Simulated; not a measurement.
**Lattice dynamics of GaH3 (model cell, started as ReO3 type)**

The cell of GaH3 (model cell, started as ReO3 type) is at rest. What are its phonons? After the zone centre comes a 2×2×2 q mesh on a 10×10×10 k mesh.

Program: an electronic-structure code. Level of theory: DFT LDA, scalar-relativistic, plane waves, PAW. Results are calculated unless marked as measured.

The structure was built from a prototype and need not be the compound's stable phase.

### Step 1. The starting structure

Symmetry: Pm-3m, No. 221, cubic system. Conventional cell: a = 3.438 Å, b = 3.438 Å, c = 3.438 Å, α = 90.00°, β = 90.00°, γ = 90.00°. Nearest to Ga lie 6 H at 1.72 Å. Nearest to H lie 2 Ga at 1.72 Å. Farther neighbours are not listed.

Structure file:

```cif
data_structure
_symmetry_space_group_name_H-M 'P 1'
_symmetry_Int_Tables_number 1
_cell_length_a 3.4375
_cell_length_b 3.4375
_cell_length_c 3.4375
_cell_angle_alpha 90.000
_cell_angle_beta 90.000
_cell_angle_gamma 90.000
_cell_volume 40.62
loop_
_atom_site_label
_atom_site_type_symbol
_atom_site_fract_x
_atom_site_fract_y
_atom_site_fract_z
_atom_site_occupancy
Ga1 Ga 0.00000 0.00000 0.00000 1
H2 H 0.50000 0.00000 0.00000 1
H3 H 0.00000 0.50000 0.00000 1
H4 H 0.00000 0.00000 0.50000 1
```

### Step 2. Zone-centre response

The cell comes from relaxations at this level that are not shown. The zone centre comes first: it holds the modes that light can see, as far as symmetry allows. No field response is asked, since the mesh shows no gap.

Input file input.yaml:

```yaml
crystal:
  lattice:
    - [3.4375096482, 0.0, 0.0]
    - [0.0, 3.4375096482, 0.0]
    - [0.0, 0.0, 3.4375096482]
  atoms:
    - { symbol: Ga, position: [0.0, 0.0, 0.0] }
    - { symbol: H, position: [0.5, 0.0, 0.0] }
    - { symbol: H, position: [0.0, 0.5, 0.0] }
    - { symbol: H, position: [0.0, 0.0, 0.5] }
kpoints:
  mp_grid: { grid: [10, 10, 10] }
hamiltonian:
  xc: lda
scf:
  occupations: { method: methfessel_paxton, width: 0.15 }
output:
  eigenvalues: true
phonons:
  method: dfpt
```

The run is started by

```
$ dft run input.yaml --threads 4 --pin off --max-ram 7168MiB --backend cpu --events-out ev --progress --plain --runs-dir out
```

Numbers of over 12 decimals in the logs are rounded to 6 here.

The log of the run:

```text
zone centre: on kpoints.mp_grid the ground state, and the responses unless they are solved on pairs of k-points, stand on 216 of the mesh's 1000 k-points, reduced under 8 symmetry operations, with k and −k counted as one. Each operation leaves every solved displacement unchanged or reverses it
Engine: dft, aarch64-unknown-linux-gnu
Pseudopotentials: kind: paw
Pseudopotential: Ga, paw, valence charge 13, recommended cutoff 420 eV (normal), Ga.paw
Pseudopotential: H, paw, valence charge 1, recommended cutoff 420 eV (normal), H.paw
Functional definition: SPW92
  exchange = slater_x
  correlation = pw_c
Crystal: 4 atoms, lattice volume = 40.619 Å³
Basis set: ecut = 420 eV, 751 PW (Γ), exchange–correlation on 48×48×48 points (8 copies of the dense FFT grid, shifted against one another)
Bands: 12, of which v1, the nominal top of the filled ones, is band 8 counted from 1 (7 counted from 0)
Symmetry: 48 space group operations
k-points: 216 of 1000 (irreducible under 8 space group operations)
Non-local potential: Ga, projectors of the file, l = 0: 2, l = 1: 2, l = 2: 3, l = 3: 1
Non-local potential: H, projectors of the file, l = 0: 2, l = 1: 1
PAW form: soft (Blöchl's): semilocal exchange-correlation on the pseudo side does not see the compensation charge
PAW frozen core: Ga, regenerated for the run's functional, and the local potential with it (the file was generated under x = pbe(κ = 0.804, μ = 0.219515), c = pbe(β = 0.066725))
PAW one-centre angular grid: Ga, 590 points (default); XC on 64 Gauss nodes
PAW one-centre angular grid: H, 110 points (default); XC on 64 Gauss nodes
Initial density: superposition of atomic densities (neutral atoms: chi_scale 0, normalization atom), corrected by the library's trained network
Initial wavefunctions: pseudopotential atomic-orbital guess
Functional: x = slater, c = lda
SCF iter   1: F=—  HF=-3752.891535 eV  |F-HF|=—  |Δ(HF+E_count)|=         —  Δρ=1.66e-2  dr2=6.55e-2  ethr=1.77e-3  ⟨swp⟩=4.9  Hψ=13812  notcnv=0
preconditioner: auto → none  [metal: Δε(μ)=0.081 eV  Ē_g=17.168 eV  σ=0.150 eV  W_gap=0.42  n_scr=6 (ndim 8)  ℏωp=23.3 eV  f_vac=0.140  D(μ)=0.41/eV (n_scr^D=0)  sad-step TF]
SCF iter   2: F=—  HF=-3752.874500 eV  |F-HF|=—  |Δ(HF+E_count)|=   1.70e-2  S|Δr|=    0.00e0  Δρ=8.65e-3  dr2=1.99e-2  ethr=4.09e-4  ⟨swp⟩=1.0  Hψ=4320  notcnv=0
SCF iter   3: F=—  HF=-3752.868966 eV  |F-HF|=—  |Δ(HF+E_count)|=   5.53e-3  S|Δr|=    0.00e0  Δρ=1.01e-3  dr2=3.24e-4  ethr=1.24e-4  ⟨swp⟩=2.0  Hψ=3224  notcnv=0
SCF iter   4: F=—  HF=-3752.868779 eV  |F-HF|=—  |Δ(HF+E_count)|=   1.87e-4  S|Δr|=    0.00e0  Δρ=5.46e-4  dr2=6.08e-5  ethr=2.03e-6  ⟨swp⟩=2.0  Hψ=4311  notcnv=0
SCF iter   5: F=—  HF=-3752.868776 eV  |F-HF|=—  |Δ(HF+E_count)|=   2.76e-6  S|Δr|=    0.00e0  Δρ=1.05e-4  dr2=3.09e-6  ethr=3.80e-7  ⟨swp⟩=2.0  Hψ=3696  notcnv=0
SCF iter   6: F=—  HF=-3752.868778 eV  |F-HF|=—  |Δ(HF+E_count)|=   1.35e-6  S|Δr|=    0.00e0  Δρ=1.92e-5  dr2=1.22e-7  ethr=1.93e-8  ⟨swp⟩=2.1  Hψ=4053  notcnv=0
SCF iter   7: F=—  HF=-3752.868781 eV  |F-HF|=—  |Δ(HF+E_count)|=   3.55e-6  S|Δr|=    0.00e0  Δρ=1.96e-6  dr2=8.21e-10  ethr=7.61e-10  ⟨swp⟩=2.0  Hψ=4143  notcnv=0
SCF iter   8: F=-3752.868781 eV  HF=-3752.868781 eV  |F-HF|=3.18e-12  |Δ(HF+E_count)|=  7.49e-10  S|Δr|=    0.00e0  Δρ=1.53e-7  dr2=5.86e-12  ethr=1.00e-12  ⟨swp⟩=4.7  Hψ=12814  notcnv=0
SCF 1 converged in 8 iterations: F = -3752.868781 eV  dr2 = 5.86e-12
  greatest PAW one-centre occupation: 0.995 electrons in one spin orbital (limit 2), on the Ga atom at site 0 (counted from 0), in its partial waves of l = 2
DFPT response loops at Γ: preconditioner auto → Kerker (q_TF=auto, 2.336 Å⁻¹) (partly filled bands, converged f_vac=0.119); β = 1.00, the filter's whole step (`scf.mixing.beta` (0.50) is not read by the response loops under this deck's `scf.mixing.preconditioner`; to damp them name `kerker` or `kerker_dos`, under which they read `scf.mixing.beta`, and type it under 1.00, their step now; both keys bind the ground state too); Broyden in place of MSR1
SCF converged after 8 iterations
Stability not checked: this state was not tested for a lower state beside it, because cold or Methfessel-Paxton smearing, or corrected tetrahedra, fill the levels in a way that the test cannot read (fill_not_monotonic; see scf.lower_state_search)
Free energy (F): -3752.868781 eV
Harris-Foulkes:  -3752.868781 eV  (|F-HF|=3.18e-12)
Internal energy: -3752.869206 eV  (E = F + TS)
E sigma→0 (E₀):  -3752.868887 eV
Entropy (-TS):   0.000425 eV (0.106 meV/atom)
Fermi energy:    2.677623 eV
Step filling:    the computed levels leave a gap of 0.0000 eV = 0.0 smearing widths at the electron count; against every level under it full and every level over it empty, smearing changes F+E_penalty+E_count by -4.18e-3 meV and its σ→0 estimate by -0.110 meV
--- Per-component energies (eV) ---
  E_band       = -130.667043
  E_kinetic    = 155.542338
  E_local      = -2365.166103  (includes V_loc(G=0)·N_el)
  E_nonlocal   = 431.042387
  E_hartree    = 1078.046368
  E_xc         = -94.610916
  E_vxc        = -92.313162  (∫ρ·V_xc dr)
  E_paw        = -1914.312950  (= ΣΔE_a)
  E_vpaw       = -415.861433  (= ΣTr[D̂ρ^β])
  E_aug_tail   = -0.003922  (compensation charges beyond the density's cutoff)
  E_ewald      = -1045.134887
  E_core_change = 1.728480  (= ΣΔE_core)
  E_smearing   = 0.000425  (= −TS)
  E_closure    = 0.000000  (closes the sum)
  Σ components = -3752.868781   (vs F -3752.868781, Δ=0.00e0)
--- Band table (eV; the first three rows and the last of 216) ---
  k-point 0: bands = [... 4 lower, -11.7467, -7.6830, 3.0475, 3.0475, 6.7330, 6.7330, 6.7330, 10.4778]
  k-point 1: bands = [... 4 lower, -11.7466, -7.5783, 2.2120, 3.0815, 6.8274, 6.8274, 7.2538, 11.0709]
  k-point 2: bands = [... 4 lower, -11.7461, -7.2675, 0.6359, 3.1742, 7.0944, 7.0944, 8.0274, 12.6381]
  k-point 215: bands = [... 4 lower, -11.8042, -1.4046, -1.4046, -1.4046, -0.0864, 8.4196, 8.4196, 8.4196]
--- Phonons (Γ-DFPT): 3 representative perturbations + reference, on 216 of 1000 k-points (Σ response iterations 11) ---
  k mesh reduced under 8 symmetry operations, with k and −k counted as one. Each operation leaves every solved displacement unchanged or reverses it
  ASR residual: 4.177e-5 → 0.000e0 eV/Å²; symmetrization residual: 1.802e-6 eV/Å²
  ASR residual per site (eV/Å²): 3.00e-5 4.18e-5 4.18e-5 4.18e-5
  Γ frequencies (cm⁻¹): 0.00 0.00 0.00 345.44 345.44 345.44 473.17 473.17 473.17 1674.14 1674.14 1674.14
  non-analytic LO–TO correction: not included (Born effective charges unavailable; polar crystals: no LO–TO splitting at Γ)
```

Wall time 6.9 s (4 threads of Arm Neoverse V2, shared host); peak memory 0.58 GiB.

Reading the cycles: dr2 is the Hartree energy of the density residual (eV), the measure of convergence; HF is the Harris–Foulkes estimate of the energy, which meets the free energy F at convergence.

Numbers from this step:

* volume per atom: 10.15 Å³
* gap on the k-mesh: 0 eV
* sum-rule residual before enforcement: 4.18e-5 eV/Å²
* point group: m-3m
* highest optical mode at the zone centre (no LO-TO term): 1674 cm⁻¹
* lowest optical zone-centre mode: 345.4 cm⁻¹

Patterns of degenerate modes are one choice out of their space. Modes at Γ, with each element's share of the kinetic energy:

```csv
mode,frequency (cm⁻¹),symmetry,Ga %,H %
1,0.0,acoustic,96,4
2,0.0,acoustic,96,4
3,0.0,acoustic,96,4
4,345.4,T1u,4,96
5,345.4,T1u,4,96
6,345.4,T1u,4,96
7,473.2,T2u,0,100
8,473.2,T2u,0,100
9,473.2,T2u,0,100
10,1674.1,T1u,1,99
11,1674.1,T1u,1,99
12,1674.1,T1u,1,99
```

Displacements in mode 4 (345.4 cm⁻¹), the largest set to 1:
```
Ga1 -0.03  0.00  0.00
H2   0.34  0.00  0.00
H3   1.00  0.00  0.00
H4   1.00  0.00  0.00
```

Displacements in mode 9 (473.2 cm⁻¹), the largest set to 1:
```
Ga1  0.00  0.00  0.00
H2   0.00  0.01 -0.09
H3   1.00  0.00  0.09
H4  -1.00 -0.01  0.00
```

Before it was imposed, the acoustic sum rule was missed by 4.2e-5 eV/Å². Small misses are needed for a sound result but don't prove that mesh and cutoff are converged. The lowest optical mode is real, 345 cm⁻¹.

### Step 3. The dispersion

Stability and thermal properties need the whole zone. Linear response on a 2×2×2 q mesh gives force constants as far as a supercell of that size would.

input.yaml: that of step 2 with these lines changed.

```diff
@@ -20 +20,8 @@
   method: dfpt
+  qmesh: [2, 2, 2]
+  temperatures: { t_max: 1000, t_step: 50 }
+  qpath:
+    path:
+      - [[0.0, 0.0, 0.0], [0.0, 0.5, 0.0], [0.5, 0.5, 0.0], [0.0, 0.0, 0.0], [0.5, 0.5, 0.5], [0.0, 0.5, 0.0]]
+      - [[0.5, 0.5, 0.5], [0.5, 0.5, 0.0]]
+    npoints: 10
```

The log of the run:

```text
[...]
Crystal: 4 atoms, lattice volume = 40.619 Å³
Basis set: ecut = 420 eV, 751 PW (Γ), exchange–correlation on 48×48×48 points (8 copies of the dense FFT grid, shifted against one another)
Bands: 12, of which v1, the nominal top of the filled ones, is band 8 counted from 1 (7 counted from 0)
Symmetry: 48 space group operations
k-points: 56 of 1000
[...]
SCF iter   1: F=—  HF=-3752.891585 eV  |F-HF|=—  |Δ(HF+E_count)|=         —  Δρ=1.66e-2  dr2=6.55e-2  ethr=1.77e-3  ⟨swp⟩=4.9  Hψ=3632  notcnv=0
[...]
SCF iter   9: F=-3752.868781 eV  HF=-3752.868781 eV  |F-HF|=1.36e-12  |Δ(HF+E_count)|=  4.55e-12  S|Δr|=    0.00e0  Δρ=1.36e-8  dr2=3.90e-14  ethr=1.00e-12  ⟨swp⟩=5.1  Hψ=2566  notcnv=0
SCF 1 converged in 9 iterations: F = -3752.868781 eV  dr2 = 3.90e-14
[...]
iter 1 solved again at ethr=3.09e-7 eV; its pass at ethr=3.10e-3 eV (dr2=4.94e-5 eV) is discarded
SCF iter   1: F=—  HF=-3752.868783 eV  |F-HF|=—  |Δ(HF+E_count)|=         —  Δρ=6.83e-7  dr2=1.44e-10  ethr=3.09e-7  ⟨swp⟩=2.6  Hψ=5275  notcnv=0
eigensolver tolerance schedule: the retry pair's looser diagonalisation over-reported the residual by 341948.60 of it (diagonalisation noise at an unbounded share of the residual, at the tolerance the schedule requests for it); recorded, not acted on — ethr = c·dr2/N_el stays at c = 1.0e-1
[...]
SCF iter   2: F=—  HF=-3752.868781 eV  |F-HF|=—  |Δ(HF+E_count)|=   1.47e-6  S|Δr|=    0.00e0  Δρ=6.56e-7  dr2=1.42e-10  ethr=1.00e-12  ⟨swp⟩=3.6  Hψ=1548  notcnv=0
[...]
SCF iter   5: F=-3752.868781 eV  HF=-3752.868781 eV  |F-HF|=4.55e-12  |Δ(HF+E_count)|=  4.55e-12  S|Δr|=    0.00e0  Δρ=1.01e-7  dr2=3.17e-12  ethr=1.00e-12  ⟨swp⟩=2.0  Hψ=1343  notcnv=0
SCF 2 converged in 5 iterations: F = -3752.868781 eV  dr2 = 3.17e-12
phonons: the bands overlap, so this run is a metal and interpolates without the dipole-dipole term. If the crystal is really an insulator or semiconductor, its LO-TO splitting is missing
NSCF: frozen V_eff on 56 k-points
[...]
DFPT response loops at q = (0, 0, 0) (fractional): preconditioner auto → Kerker (q_TF=auto, 2.336 Å⁻¹) (partly filled bands, converged f_vac=0.119); β = 1.00, the filter's whole step (`scf.mixing.beta` (0.50) is not read by the response loops under this deck's `scf.mixing.preconditioner`; to damp them name `kerker` or `kerker_dos`, under which they read `scf.mixing.beta`, and type it under 1.00, their step now; both keys bind the ground state too); Broyden in place of MSR1
[...]
SCF converged after 9 iterations
[...]
Free energy (F): -3752.868781 eV
[...]
Internal energy: -3752.869206 eV  (E = F + TS)
E sigma→0 (E₀):  -3752.868887 eV
Entropy (-TS):   0.000425 eV (0.106 meV/atom)
Fermi energy:    2.677622 eV
[...]
--- Band table (eV; the first three rows and the last of 56) ---
  k-point 0: bands = [... 4 lower, -11.7468, -7.6830, 3.0475, 3.0475, 6.7330, 6.7330, 6.7330, 10.4778]
  k-point 1: bands = [... 4 lower, -11.7466, -7.5783, 2.2120, 3.0815, 6.8274, 6.8274, 7.2538, 11.0709]
  k-point 2: bands = [... 4 lower, -11.7461, -7.2675, 0.6359, 3.1742, 7.0944, 7.0944, 8.0274, 12.6381]
  k-point 55: bands = [... 4 lower, -11.8042, -1.4046, -1.4046, -1.4046, -0.0864, 8.4196, 8.4196, 8.4196]
--- Phonons (Γ-DFPT): 3 representative perturbations + reference (Σ response iterations 11) ---
  ASR residual: 2.723e-6 → 0.000e0 eV/Å²; symmetrization residual: 1.768e-6 eV/Å²
  ASR residual per site (eV/Å²): 2.72e-6 1.02e-6 1.02e-6 1.02e-6
[...]
--- Phonons (arbitrary-q DFPT): 4 irreducible q on the 2×2×2 mesh ---
  q = [0.0000, 0.0000, 0.0000] (star 1, of the zone-centre solve; hermiticity 3.64e-7, symmetrization 8.51e-13): -0.00 -0.00 0.00 345.44 345.44 345.44 473.17 473.17 473.17 1674.14 1674.14 1674.14
  q = [0.0000, 0.0000, -0.5000] (star 3, 7 solved perturbations in 1332 linear systems a pass and spin channel, the states on 216 of 1000 k-point pairs; hermiticity 1.75e-7, symmetrization 6.77e-11): 61.65 61.65 222.18 414.04 414.04 503.09 601.55 601.55 645.87 1511.32 1656.59 1656.59
[...]
sum rule: each row above includes the acoustic sum rule's correction from the zone centre's row sums; it moved no ω² by more than (0.53 cm⁻¹)²
  mesh force constants: q→R imaginary residual 3.21e-43; ASR residual 2.723e-6 → 0.000e0 eV/Å²; symmetrization residual 1.421e-14 eV/Å²
  interpolated dispersion: 62 rows × 12 modes
  density of states and harmonic sums: on the 18×18×18 q-mesh, interpolated from the force constants of a 2×2×2 supercell (no non-analytic term)
  largest difference from the sums on the solved wave vectors: F 1.22e-1 eV, S 2.14e-4 and C_V 9.20e-5 eV/K
  zero-point energy: 0.508221 eV/cell   skipped modes (ω ≤ 0): 28, of them read as no rigid motion or as one in doubt: 25 (5.658e-2 modes/cell left out, lowest -121.25 cm⁻¹)   left out of the sums: 4.76e-3 of the cell's modes: C_V's classical limit lies that fraction below 3 k_B per atom; for a crystal, a wire or a layer, F and S can be off by more, and a phonons.interpolated_qmesh denser along its periods is the remedy for the sampling
```

The job ended after 29 s (4 threads; peak memory 0.55 GiB; 1.8 min of CPU time).

Numbers from this step:

```yaml
sum_rule_residual_before_enforcement: 2.72e-6 eV/Å²
lowest_frequency_on_the_path: -121.2 cm⁻¹
highest_frequency_on_the_path_or_at_a_solved_wavevector: 1836 cm⁻¹
lowest_mode_on_the_q_mesh_acoustic_modes_at_gamma_apart: -121.2 cm⁻¹
```

Frequencies (cm⁻¹) solved at each irreducible wavevector; negative means imaginary. Frequencies by wavevector, by row:

```
q in reciprocal lattice units  star  mode 1  mode 2  mode 3  mode 4  mode 10  mode 11  mode 12
                        0 0 0     1       0       0       0   345.4     1674     1674     1674
                     0 0 -0.5     3    61.6    61.6   222.2     414     1511     1657     1657
                  0 -0.5 -0.5     3  -121.2    74.3   228.9   228.9     1038     1638     1742
               -0.5 -0.5 -0.5     1   -69.4   -69.4   -69.4   246.4     1278     1278     1836
```

Interpolated from a 2×2×2 q mesh, rough between the solved points. Phonon branches along the path, in cm⁻¹:

| point | branch 1 | branch 2 | branch 3 | branch 4 | branch 9 | branch 10 | branch 11 | branch 12 |
| --- | --- | --- | --- | --- | --- | --- | --- | --- |
| Γ | 0 | 0 | 0 | 345 | 473 | 1674 | 1674 | 1674 |
| halfway | 49 | 49 | 153 | 397 | 528 | 1598 | 1666 | 1666 |
| X | 62 | 62 | 222 | 414 | 646 | 1511 | 1657 | 1657 |
| halfway | 70 | 159 | 221 | 307 | 753 | 1265 | 1648 | 1727 |
| M | -121 | 74 | 229 | 229 | 798 | 1038 | 1638 | 1742 |
| halfway | 62 | 137 | 167 | 356 | 676 | 1419 | 1657 | 1720 |
| Γ | 0 | 0 | 0 | 345 | 473 | 1674 | 1674 | 1674 |
| halfway | 150 | 150 | 176 | 361 | 676 | 1441 | 1441 | 1795 |
| R | -69 | -69 | -69 | 246 | 762 | 1278 | 1278 | 1836 |
| halfway | 163 | 174 | 222 | 289 | 751 | 1270 | 1463 | 1805 |
| X | 62 | 62 | 222 | 414 | 646 | 1511 | 1657 | 1657 |
| jump to R | -69 | -69 | -69 | 246 | 762 | 1278 | 1278 | 1836 |
| halfway | -99 | 179 | 230 | 230 | 780 | 1164 | 1434 | 1818 |
| M | -121 | 74 | 229 | 229 | 798 | 1038 | 1638 | 1742 |

The phonon density of states has structure finer than the step of the table below, so its rows give means over 50 cm⁻¹, whole bins alone (the curve runs from -130 to 1830 cm⁻¹). Peaks (cm⁻¹: height): 70.0: 0.0184, 170.0: 0.0185, 210.0: 0.0260, 410.0: 0.0172, 1650.0: 0.00933, 1750.0: 0.00866.

Tetrahedra on a 18×18×18 mesh, mean over bins of 20 cm-1. Interpolated from a 2×2×2 q mesh, rough between the solved points. Table of phonon density of states by wavenumber; means over each step:

```
wavenumber (cm⁻¹)  phonon density of states (1/cm⁻¹/cell)
             -100                                  2.5e-4
              -50                                  4.3e-4
                0                                  6.8e-4
               50                                 0.00792
              100                                  0.0148
              150                                  0.0155
              200                                  0.0198
              250                                 0.00933
              300                                 0.00474
              350                                 0.00760
              400                                  0.0154
              450                                  0.0150
              500                                  0.0117
              550                                  0.0111
              600                                  0.0108
              650                                  0.0106
              700                                  0.0108
              750                                  0.0110
              800                                 0.00276
              850                                       0
              900                                       0
              950                                       0
             1000                                       0
             1050                                  2.0e-4
             1100                                  7.1e-4
             1150                                 0.00122
             1200                                 0.00193
             1250                                 0.00329
             1300                                 0.00306
             1350                                 0.00297
             1400                                 0.00312
             1450                                 0.00335
             1500                                 0.00361
             1550                                 0.00395
             1600                                 0.00555
             1650                                 0.00731
             1700                                 0.00479
             1750                                 0.00762
             1800                                 0.00608
```

The partial phonon density of states has structure finer than the step of the table below, so its rows give means over 100 cm⁻¹, whole bins alone (the curve runs from -118 to 1900 cm⁻¹). Peaks (cm⁻¹: height): Ga 85.6: 0.0144, 212.5: 0.0200; H 415.5: 0.0169, 1633.9: 0.00844, 1748.2: 0.00781.

Phonopy on the run's constants, 17x17x17 mesh, Gaussian sigma 14.4 cm-1. Interpolated from a 2×2×2 q mesh, rough between the solved points. Partial phonon density of states against wavenumber; means over each step; values in 1/cm⁻¹/cell:

```
wavenumber (cm⁻¹)       Ga        H
                0  0.00109   3.3e-4
              100   0.0124  0.00134
              200   0.0148  0.00265
              300  0.00103  0.00428
              400   3.3e-4   0.0135
              500   1.2e-4   0.0122
              600   4.3e-5   0.0106
              700   2.3e-5   0.0109
              800   2.7e-6  0.00406
              900        0        0
             1000        0   3.5e-5
             1100        0   7.4e-4
             1200   4.1e-6  0.00206
             1300   1.0e-5  0.00310
             1400   1.1e-5  0.00311
             1500   1.5e-5  0.00356
             1600   2.8e-5  0.00574
             1700   2.4e-5  0.00600
             1800   7.3e-6  0.00548
```

Symmetry leaves 4 wavevectors to solve. The lowest mode among them, the acoustic zeros apart, lies at q = (0, -0.5, -0.5) and is imaginary, 121.2i cm⁻¹, so the energy falls along it.

(Continued in part 2 of 2.)

[Logs are printed without paths, hosts, clocks, repeated set-up lines and the standing remarks that a program may print on its own settings, such as how far it seeks lower states.]

[Hosts, paths, dates, database ids (printed as entryN), source tags and the programs' standing remarks are cut or masked in the printed files.]
